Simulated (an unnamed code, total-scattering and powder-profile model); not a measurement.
## Cell from a noisy scan: CdFe2Bi2

Simulated profile: kinematic lines, pseudo-Voigt shape with a Gaussian part from the instrument and a Lorentzian part 0.9λ/(D cos θ) + 4ε tan θ from the sample; no absorption or asymmetry.

Set-up: Co Kα1+Kα2 X-rays, λ = 1.789 Å (Kα1); 5° to 90° in steps of 0.02°; instrument width H² = U tan²θ + V tan θ + W with U = 0.0225, V = -0.00478, W = 0.00736 deg²; strongest peak 30000 counts, Poisson noise, background 2 % of it at low angle. The phase is pure CdFe2Bi2. A made-up structure: cell and coordinates come from a PBE relaxation of a made-up starting structure. Peaks picked from the smoothed scan:

| 2θ (°) | height | FWHM (°) |
| --- | --- | --- |
| 10.828 | 6.5 | 0.276 |
| 21.760 | 9.7 | 0.283 |
| 30.281 | 16.6 | 0.294 |
| 32.893 | 4.1 | 0.198 |
| 34.109 | 100.0 | 0.309 |
| 40.823 | 26.6 | 0.328 |
| 42.598 | 21.4 | 0.318 |
| 44.339 | 21.9 | 0.449 |
| 48.331 | 27.4 | 0.352 |
| 49.456 | 12.3 | 0.306 |
| 54.841 | 15.2 | 0.381 |
| 56.294 | 1.7 | 0.302 |
| 61.806 | 14.5 | 0.418 |
| 63.178 | 9.1 | 0.381 |
| 66.369 | 1.9 | 0.412 |
| 70.751 | 12.8 | 0.458 |
| 72.522 | 16.6 | 0.476 |
| 76.738 | 6.4 | 0.450 |
| 79.184 | 10.3 | 0.484 |
| 82.939 | 4.7 | 0.581 |
| 84.485 | 2.5 | 0.464 |
| 88.390 | 1.2 | 0.551 |

Picked widths are read at half the prominence, so those of peaks with close neighbours or at the end of the range are artefacts. Each line has a Kα2 partner, which isn't picked apart here.

Q: What cell do the peaks give, and how far can it be trusted?

On tetragonal axes (1/d² = (h² + k²)/a² + l²/c²) the peaks free of neighbours at other d are 10.828° = 002, 21.760° = 004, 30.281° = 101, 32.893° = 006, 34.109° = 103, 40.823° = 105, 42.598° = 110, 48.331° = 114, 49.456° = 107, 54.841° = 116, 61.806° = 200, 63.178° = 118, 66.369° = 204, 76.738° = 215, 79.184° = 208, 84.485° = 1 1 12, 88.390° = 2 0 10. Least squares on the picked positions gives a = 3.4828 Å, c = 18.9693 Å, r.m.s. 0.0151° in 2θ. The other picked peaks are weak, overlap or lie at the end of the range, and are left out of the fit. Where Kα1 and Kα2 aren't resolved the maximum lies above the Kα1 position, which biases the cell low.

The simulation used a = 3.4844 Å, c = 18.9711 Å in I4/mmm, with crystallites of 40 nm and microstrain 0.0002; 28 lines above 0.2 % of the strongest lie in the range and 22 maxima were picked. The fitted edges miss the true ones by up to 0.0018 Å.

All indices obey h+k+l=2n, so the lattice is body-centred (I). The space group sets no further condition on zones or rows. Absences alone leave I4, I-4, I4/m, I422, I4mm, I-4m2, I-42m and I4/mmm; intensities must choose among them.

Measured cost: 4.1 min on 4 threads of Arm Neoverse V2, shared host (unnamed code, cell relaxation, PBE, spin-polarised, CdFe2Bi2, 5 atoms, k-mesh 7×7×7, cutoff 420 eV).

[A formula made up here can match a known compound.]
